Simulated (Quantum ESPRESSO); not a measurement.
# Te on Mg(0001), fcc start, 2x2 cell: photoemission fingerprints, part 3 of 6

Aim: how the adsorbate changes the work function, the valence spectrum and the core levels in Te on Mg(0001), fcc start, 2x2 cell.

Quantum ESPRESSO 7.5; DFT, PBE, plane waves, ultrasoft GBRV pseudopotentials, scalar-relativistic.

So far, work function, upper face (eV): step 2 (the clean face: planar potential) 3.76.

## 5. Self-consistent run

First the self-consistent run; potential, DOS and bands follow from it in later steps.

Contents of scf.in:

```
&control
  calculation = 'scf'
  prefix = 'pes'
  outdir = './tmp'
  pseudo_dir = './pp'
  tprnfor = .true.
  tefield = .true.
  dipfield = .true.
/
&system
  ibrav = 0
  nat = 17
  ntyp = 2
  ecutwfc = 40.0
  ecutrho = 200.0
  occupations = 'smearing'
  nbnd = 107
  smearing = 'fd'
  degauss = 0.00367
  edir = 3
  emaxpos = 0.98
  eopreg = 0.04
  eamp = 0.0
/
&electrons
  conv_thr = 1e-07
  mixing_beta = 0.3
  electron_maxstep = 120
  mixing_mode = 'local-TF'
/
ATOMIC_SPECIES
Te 127.6000 te_pbe_v1.uspp.F.UPF
Mg 24.3050 mg_pbe_v1.4.uspp.F.UPF
CELL_PARAMETERS angstrom
 6.380000140 0.000000000 0.000000000
 3.190000070 5.525239620 0.000000000
 0.000000000 0.000000000 24.534998720
ATOMIC_POSITIONS crystal
Te 0.166980960 0.166667090 0.705921720
Mg -0.003162580 -0.003200950 0.621845870
Mg 0.506601220 -0.003281650 0.621787140
Mg -0.003203140 0.506482640 0.621816460
Mg 0.499991120 0.499999740 0.620991580
Mg 0.833801110 0.333096520 0.515974080
Mg 0.333095960 0.333101680 0.515961260
Mg 0.833371680 0.833333220 0.515940360
Mg 0.333093370 0.833801610 0.515967660
Mg 0.000000000 0.000000000 0.411453030
Mg 0.500000000 0.000000000 0.411453030
Mg 0.000000000 0.500000000 0.411453030
Mg 0.500000000 0.500000000 0.411453030
Mg 0.833333330 0.333333330 0.305685760
Mg 0.333333330 0.333333330 0.305685760
Mg 0.833333330 0.833333330 0.305685760
Mg 0.333333330 0.833333330 0.305685760
K_POINTS automatic
6 6 1 0 0 0
```

Command:

```console
OMP_NUM_THREADS=1 mpirun -n 8 pw.x -nk 4 -in scf.in > scf.out
```

What it wrote:

```text
[banner, memory and clock lines left out]
Program PWSCF v.7.5 starts

          URL

     Presently no symmetry can be used with electric field

     bravais-lattice index     =            0
     lattice parameter (alat)  =      12.0565  a.u.
     unit-cell volume          =    5836.5263 (a.u.)^3
     number of atoms/cell      =           17
     number of atomic types    =            2
     number of electrons       =       166.00
     number of Kohn-Sham states=          107
     kinetic-energy cutoff     =      40.0000  Ry
     charge density cutoff     =     200.0000  Ry
     scf convergence threshold =      1.0E-07
     mixing beta               =       0.3000
     number of iterations used =            8  local-TF  mixing
     Exchange-correlation=  SLA  PW   PBX  PBC
                           (   1   4   3   4   0   0   0)

     celldm(1)=  12.056453  celldm(2)=   0.000000  celldm(3)=   0.000000
     celldm(4)=   0.000000  celldm(5)=   0.000000  celldm(6)=   0.000000

     crystal axes: (cart. coord. in units of alat)
               a(1) = (   1.000000   0.000000   0.000000 )
               a(2) = (   0.500000   0.866025   0.000000 )
               a(3) = (   0.000000   0.000000   3.845611 )

     reciprocal axes: (cart. coord. in units 2 pi/alat)
               b(1) = (  1.000000 -0.577351  0.000000 )
               b(2) = (  0.000000  1.154701  0.000000 )
               b(3) = (  0.000000  0.000000  0.260037 )

     PseudoPot. # 1 for Te read from file:
     ./pp/te_pbe_v1.uspp.F.UPF
     Pseudo is Ultrasoft + core correction, Zval =  6.0
     Generated by new atomic code, or converted to UPF format
     Using radial grid of  891 points,  5 beta functions with:
                l(1) =   0
                l(2) =   0
                l(3) =   1
                l(4) =   1
                l(5) =   2
     Q(r) pseudized with  6 coefficients,  rinner =    1.800   1.800   1.800
                                                       1.800   1.800

     PseudoPot. # 2 for Mg read from file:
     ./pp/mg_pbe_v1.4.uspp.F.UPF
     Pseudo is Ultrasoft, Zval = 10.0
     Generated by new atomic code, or converted to UPF format
     Using radial grid of  821 points,  7 beta functions with:
                l(1) =   0
                l(2) =   0
                l(3) =   0
                l(4) =   1
                l(5) =   1
                l(6) =   2
                l(7) =   2
     Q(r) pseudized with  8 coefficients,  rinner =    1.200   1.200   1.200
                                                       1.200   1.200

     atomic species   valence    mass     pseudopotential
     Te                6.00   127.60000     Te( 1.00)
     Mg               10.00    24.30500     Mg( 1.00)

     No symmetry found

   Cartesian axes

     site n.     atom                  positions (alat units)
         1        Te     tau(   1) = (   0.2503145   0.1443379   2.7147003  )
         2        Mg     tau(   2) = (  -0.0047631  -0.0027721   2.3913773  )
         3        Mg     tau(   3) = (   0.5049604  -0.0028420   2.3911515  )
         4        Mg     tau(   4) = (   0.2500382   0.4386266   2.3912642  )
         5        Mg     tau(   5) = (   0.7499910   0.4330123   2.3880921  )
         6        Mg     tau(   6) = (   1.0003494   0.2884699   1.9842356  )
         7        Mg     tau(   7) = (   0.4996468   0.2884744   1.9841863  )
         8        Mg     tau(   8) = (   1.2500383   0.7216874   1.9841059  )
         9        Mg     tau(   9) = (   0.7499942   0.7220930   1.9842109  )
        10        Mg     tau(  10) = (   0.0000000   0.0000000   1.5822883  )
        11        Mg     tau(  11) = (   0.5000000   0.0000000   1.5822883  )
        12        Mg     tau(  12) = (   0.2500000   0.4330125   1.5822883  )
        13        Mg     tau(  13) = (   0.7500000   0.4330125   1.5822883  )
        14        Mg     tau(  14) = (   1.0000000   0.2886750   1.1755485  )
        15        Mg     tau(  15) = (   0.5000000   0.2886750   1.1755485  )
        16        Mg     tau(  16) = (   1.2500000   0.7216875   1.1755485  )
        17        Mg     tau(  17) = (   0.7500000   0.7216875   1.1755485  )

     number of k points=    20  Fermi-Dirac smearing, width (Ry)=  0.0037
                       cart. coord. in units 2pi/alat
        k(    1) = (   0.0000000   0.0000000   0.0000000), wk =   0.0555556
        k(    2) = (   0.0000000   0.1924502   0.0000000), wk =   0.1111111
        k(    3) = (   0.0000000   0.3849004   0.0000000), wk =   0.1111111
        k(    4) = (   0.0000000  -0.5773505   0.0000000), wk =   0.0555556
        k(    5) = (   0.1666667  -0.0962251   0.0000000), wk =   0.1111111
        k(    6) = (   0.1666667   0.0962251   0.0000000), wk =   0.1111111
        k(    7) = (   0.1666667   0.2886753   0.0000000), wk =   0.1111111
        k(    8) = (   0.1666667  -0.6735756   0.0000000), wk =   0.1111111
        k(    9) = (   0.1666667  -0.4811254   0.0000000), wk =   0.1111111
        k(   10) = (   0.1666667  -0.2886753   0.0000000), wk =   0.1111111
        k(   11) = (   0.3333333  -0.1924502   0.0000000), wk =   0.1111111
        k(   12) = (   0.3333333   0.0000000   0.0000000), wk =   0.1111111
        k(   13) = (   0.3333333   0.1924502   0.0000000), wk =   0.1111111
        k(   14) = (   0.3333333  -0.7698007   0.0000000), wk =   0.1111111
        k(   15) = (   0.3333333  -0.5773505   0.0000000), wk =   0.1111111
        k(   16) = (   0.3333333  -0.3849004   0.0000000), wk =   0.1111111
        k(   17) = (  -0.5000000   0.2886753   0.0000000), wk =   0.0555556
        k(   18) = (  -0.5000000   0.4811254   0.0000000), wk =   0.1111111
        k(   19) = (  -0.5000000   0.6735756   0.0000000), wk =   0.1111111
        k(   20) = (  -0.5000000  -0.2886753   0.0000000), wk =   0.0555556

     Dense  grid:   278573 G-vectors     FFT dimensions: (  60,  60, 216)

     Smooth grid:   199621 G-vectors     FFT dimensions: (  50,  50, 192)

     Initial potential from superposition of free atoms

     starting charge     161.1961, renormalised to     166.0000

     negative rho (up, down):  2.027E-03 0.000E+00

     Adding external electric field

     Computed dipole along edir(3) :
        Dipole               -2.0058 Ry au,         -5.0982 Debye
        Dipole field         -0.0043 Ry au,

        Potential amp.        0.3844 Ry
        Total length         44.5099 bohr

     Starting wfcs are   84 randomized atomic wfcs +   23 random wfcs

     per-process dynamical memory:   249.6 Mb

     Self-consistent Calculation

[...]
Adding external electric field

     Computed dipole along edir(3) :
        Dipole               -0.3321 Ry au,         -0.8442 Debye
        Dipole field         -0.0007 Ry au,

        Potential amp.        0.0637 Ry
        Total length         44.5099 bohr

     total energy              =   -2031.59849793 Ry
     estimated scf accuracy    <       0.00000228 Ry

     iteration # 16     ecut=    40.00 Ry     beta= 0.30
     Davidson diagonalization with overlap
     ethr =  1.37E-09,  avg # of iterations =  2.0

     negative rho (up, down):  1.351E-04 0.000E+00

     Adding external electric field

     Computed dipole along edir(3) :
        Dipole               -0.3318 Ry au,         -0.8434 Debye
        Dipole field         -0.0007 Ry au,

        Potential amp.        0.0636 Ry
        Total length         44.5099 bohr

     total energy              =   -2031.59849795 Ry
     estimated scf accuracy    <       0.00000021 Ry

     iteration # 17     ecut=    40.00 Ry     beta= 0.30
     Davidson diagonalization with overlap
     ethr =  1.25E-10,  avg # of iterations =  2.0

     negative rho (up, down):  1.355E-04 0.000E+00

     Adding external electric field

     Computed dipole along edir(3) :
        Dipole               -0.3338 Ry au,         -0.8485 Debye
        Dipole field         -0.0007 Ry au,

        Potential amp.        0.0640 Ry
        Total length         44.5099 bohr

     End of self-consistent calculation

          k = 0.0000 0.0000 0.0000 ( 24873 PWs)   bands (ev):

   -75.9413 -75.8857 -75.8822 -75.8809 -75.8809 -75.7780 -75.7766 -75.7761
   -75.7111 -75.6314 -75.6211 -75.6197 -75.6197 -75.5903 -75.5890 -75.5887
   -42.7312 -42.7006 -42.7005 -42.6770 -42.6727 -42.6708 -42.6708 -42.6530
   -42.6530 -42.6515 -42.6351 -42.6351 -42.6336 -42.6284 -42.6284 -42.5689
   -42.5614 -42.5614 -42.5544 -42.5543 -42.5499 -42.5330 -42.5206 -42.5201
   -42.4840 -42.4807 -42.4807 -42.4078 -42.4078 -42.4064 -42.4016 -42.3971
   -42.3947 -42.3947 -42.3877 -42.3877 -42.3836 -42.3789 -42.3789 -42.3717
   -42.3653 -42.3652 -42.3600 -42.3598 -42.3587 -42.3560 -42.3484 -42.3482
   -10.3158  -6.3358  -5.5024  -4.2109  -2.5756  -2.1391  -2.1389  -1.8804
    -1.5778  -1.5776  -1.5486  -1.4302  -1.4301  -1.3842  -0.8577  -0.8576
    -0.7959  -0.6846  -0.5069  -0.5062  -0.1531   0.5016   0.5016   0.6468
     0.9944   0.9946   1.2101   1.7407   2.1436   2.1438   2.4513   2.8925
     2.8927   3.1132   3.4107   3.8063   3.9149   3.9151   4.3474   4.4915
     4.5185   4.5185   5.3102

          k = 0.0000 0.1925 0.0000 ( 24913 PWs)   bands (ev):

   -75.9413 -75.8857 -75.8821 -75.8810 -75.8809 -75.7779 -75.7767 -75.7761
   -75.7111 -75.6314 -75.6210 -75.6198 -75.6197 -75.5902 -75.5890 -75.5887
   -42.7312 -42.7005 -42.7004 -42.6769 -42.6726 -42.6709 -42.6708 -42.6522
[...]
4.7799   4.9657   5.1933

          k = 0.0000 0.3849 0.0000 ( 24933 PWs)   bands (ev):

[...]
4.5818   4.8585   4.9271

          k = 0.0000-0.5774 0.0000 ( 24994 PWs)   bands (ev):

[...]
4.6735   4.7121   4.9658

          k = 0.1667-0.0962 0.0000 ( 24913 PWs)   bands (ev):

[...]
4.7799   4.9657   5.1933

          k = 0.1667 0.0962 0.0000 ( 24913 PWs)   bands (ev):

[...]
4.7799   4.9656   5.1932

          k = 0.1667 0.2887 0.0000 ( 24928 PWs)   bands (ev):

[...]
4.7569   4.8022   4.9798

          k = 0.1667-0.6736 0.0000 ( 24945 PWs)   bands (ev):

[...]
4.7771   5.0366   5.0943

          k = 0.1667-0.4811 0.0000 ( 24945 PWs)   bands (ev):

[...]
4.7771   5.0365   5.0944

          k = 0.1667-0.2887 0.0000 ( 24928 PWs)   bands (ev):

[...]
4.7568   4.8023   4.9794

          k = 0.3333-0.1925 0.0000 ( 24933 PWs)   bands (ev):

[...]
4.5818   4.8584   4.9271

          k = 0.3333 0.0000 0.0000 ( 24928 PWs)   bands (ev):

[...]
4.7569   4.8023   4.9796

          k = 0.3333 0.1925 0.0000 ( 24933 PWs)   bands (ev):

[...]
4.5817   4.8587   4.9270

          k = 0.3333-0.7698 0.0000 ( 24945 PWs)   bands (ev):

[...]
4.7772   5.0366   5.0942

          k = 0.3333-0.5774 0.0000 ( 24912 PWs)   bands (ev):

[...]
4.9396   4.9852   5.1528

          k = 0.3333-0.3849 0.0000 ( 24945 PWs)   bands (ev):

[...]
4.7770   5.0366   5.0945

          k =-0.5000 0.2887 0.0000 ( 24994 PWs)   bands (ev):

[...]
4.6738   4.7120   4.9656

          k =-0.5000 0.4811 0.0000 ( 24945 PWs)   bands (ev):

[...]
4.7770   5.0366   5.0944

          k =-0.5000 0.6736 0.0000 ( 24945 PWs)   bands (ev):

[...]
4.7772   5.0366   5.0943

          k =-0.5000-0.2887 0.0000 ( 24994 PWs)   bands (ev):

[...]
-42.4839 -42.4804 -42.4798 -42.4062 -42.4048 -42.4004 -42.3972 -42.3965
   -42.3955 -42.3947 -42.3898 -42.3888 -42.3882 -42.3845 -42.3805 -42.3682
   -42.3628 -42.3623 -42.3615 -42.3603 -42.3589 -42.3570 -42.3543 -42.3492
   -10.2919  -5.1462  -5.1105  -4.4046  -4.3155  -3.2536  -3.1532  -2.8252
    -2.7521  -2.3441  -2.1572  -1.9586  -1.6247  -1.5172  -0.9035  -0.6097
    -0.2996  -0.0803   0.7064   1.0017   1.1661   1.6034   1.8765   1.9272
     2.3302   2.3481   2.5645   2.5829   2.6752   2.7259   2.7356   3.0812
     3.1773   3.9053   4.1652   4.1811   4.2082   4.2521   4.3638   4.4167
     4.6732   4.7121   4.9659

     the Fermi energy is     0.3117 ev

!    total energy              =   -2031.59849788 Ry
     estimated scf accuracy    <       0.00000005 Ry
     smearing contrib. (-TS)   =      -0.00493247 Ry
     internal energy E=F+TS    =   -2031.59356542 Ry

     The total energy is F=E-TS. E is the sum of the following terms:
     one-electron contribution =   -8538.70362396 Ry
     hartree contribution      =    4204.77566588 Ry
     xc contribution           =    -284.26868700 Ry
     ewald contribution        =    2586.60283971 Ry
     electric field correction =       0.00023995 Ry

     convergence has been achieved in  17 iterations

     negative rho (up, down):  1.355E-04 0.000E+00

     Forces acting on atoms (cartesian axes, Ry/au):

     atom    1 type  1   force =    -0.00001604    0.00000001    0.00214053
     atom    2 type  2   force =    -0.00138198   -0.00079822    0.00051432
     atom    3 type  2   force =     0.00136456   -0.00078774    0.00053869
     atom    4 type  2   force =     0.00000063    0.00158586    0.00052621
     atom    5 type  2   force =     0.00001654   -0.00000024   -0.00242795
     atom    6 type  2   force =     0.00036538   -0.00020522    0.00042580
     atom    7 type  2   force =    -0.00035798   -0.00021269    0.00042610
     atom    8 type  2   force =    -0.00000647   -0.00000019    0.00224174
     atom    9 type  2   force =     0.00001005    0.00041807    0.00042582
     atom   10 type  2   force =     0.00055250    0.00032196   -0.00042631
     atom   11 type  2   force =    -0.00054836    0.00031351   -0.00043427
     atom   12 type  2   force =    -0.00000486   -0.00063559   -0.00043040
     atom   13 type  2   force =     0.00000687    0.00000017    0.00275318
     atom   14 type  2   force =     0.00046416   -0.00026902   -0.00131359
     atom   15 type  2   force =    -0.00046383   -0.00026607   -0.00131390
     atom   16 type  2   force =     0.00000117   -0.00000008   -0.00233223
     atom   17 type  2   force =    -0.00000232    0.00053545   -0.00131374

     Total force =     0.006766     Total SCF correction =     0.000997
     SCF correction compared to forces is large: reduce conv_thr to get better values

     XML data file, charge density, pseudopotentials, collected wavefunctions

                                        0.00s GPU  (     501 calls)
```

Run time: 5.7 min. Hardware: 8 MPI ranks of Arm Neoverse V2, shared host; 45 min of CPU time.

Numbers from this step:

| Item | Value |
| --- | --- |
| free energy | -27641.3057 eV |
| Fermi energy | 0.3117 eV |

## 6. Planar potential and vacuum level

pp.x writes the bare plus Hartree potential and average.x takes its planar mean, whose flat part in the vacuum is the vacuum level.

Contents of pp.in:

```
&inputpp
  prefix = 'pes'
  outdir = './tmp'
  filplot = 'v.dat'
  plot_num = 11
/
```

Contents of average.in:

```
1
v.dat
1.0
400
3
3.779
```

Command:

```console
OMP_NUM_THREADS=1 pp.x -in pp.in > pp.out
OMP_NUM_THREADS=1 average.x < average.in > average.out
```

What it wrote:

```text
[banner, memory and clock lines left out]
Program POST-PROC v.7.5 starts

          URL

     ./tmp/pes.save/

     IMPORTANT: XC functional enforced from input :
     Exchange-correlation= PBE
                           (   1   4   3   4   0   0   0)
     Any further DFT definition will be discarded
     Please, verify this is what you really want

     G-vector sticks info

     negative rho (up, down):  1.355E-04 0.000E+00

     Adding external electric field

     Computed dipole along edir(3) :
        Dipole               -0.3338 Ry au,         -0.8485 Debye
        Dipole field         -0.0007 Ry au,

        Potential amp.        0.0640 Ry
        Total length         44.5099 bohr

     Calling punch_plot, plot_num =  11

     Adding external electric field

     Computed dipole along edir(3) :
        Dipole               -0.3338 Ry au,         -0.8485 Debye
        Dipole field         -0.0007 Ry au,

        Potential amp.        0.0640 Ry
        Total length         44.5099 bohr

     Writing data to file  v.dat
     Message from routine chdens:
     namelist plot not found or invalid, exiting
```

The job ended after 3.6 s (1 MPI rank).

This step gave:

- work function, upper face: 4.637 eV
- work function, lower face: 3.73 eV

From the Fermi level. Table of planar mean, electrostatic potential by z:

z (Å), planar mean, electrostatic potential (eV) and a bar from the least value:
```
      0.0        4.2 #######################
      0.5        3.7 ######################
      1.0        3.7 ######################
      1.5        3.7 ######################
      2.0        3.7 ######################
      2.5        3.7 ######################
      3.0        3.7 ######################
      3.5        3.7 ######################
      4.0        3.7 ######################
      4.5        3.7 ######################
      5.0        3.6 ######################
      5.5        3.3 #####################
      6.0        2.4 ####################
      6.5        0.3 #################
      7.0       -5.0 #########
      7.5      -11.1 
      8.0       -4.8 #########
      8.5        0.2 #################
      9.0        0.6 #################
      9.5       -3.3 ############
     10.0      -10.7 #
     10.5       -6.4 #######
     11.0       -0.4 ################
     11.5        0.7 ##################
     12.0       -2.5 #############
     12.5      -10.1 #
     13.0       -7.5 #####
     13.5       -0.8 ###############
     14.0        0.9 ##################
     14.5       -1.6 ##############
     15.0       -9.1 ###
     15.5       -9.2 ###
     16.0       -1.9 ##############
     16.5        1.2 ##################
     17.0        7.4 ############################
     17.5        9.1 ##############################
     18.0        4.5 #######################
     18.5        3.9 ######################
     19.0        4.4 #######################
     19.5        4.6 #######################
     20.0        4.6 #######################
     20.5        4.6 #######################
     21.0        4.6 #######################
     21.5        4.6 #######################
     22.0        4.6 #######################
     22.5        4.6 #######################
     23.0        4.6 #######################
     23.5        4.6 #######################
     24.0        4.6 #######################
```

Between step 2 and this run (17 atoms and operation self-consistent run) the value for the work function, upper face moves from 3.76 eV to 4.64 eV (+23 %).

[end of part 3 of 6]

[Logs are printed without paths, hosts, clocks, repeated set-up lines and the standing remarks that a program may print on its own settings, such as how far it seeks lower states.]

[Hosts, paths, dates, database ids (printed as entryN), source tags and the programs' standing remarks are cut or masked in the printed files.]

[Maps of the electrostatic potential energy from the unnamed code leave out the sawtooth potential of an applied field or a dipole correction, so their vacuum need not be flat; work functions include it.]
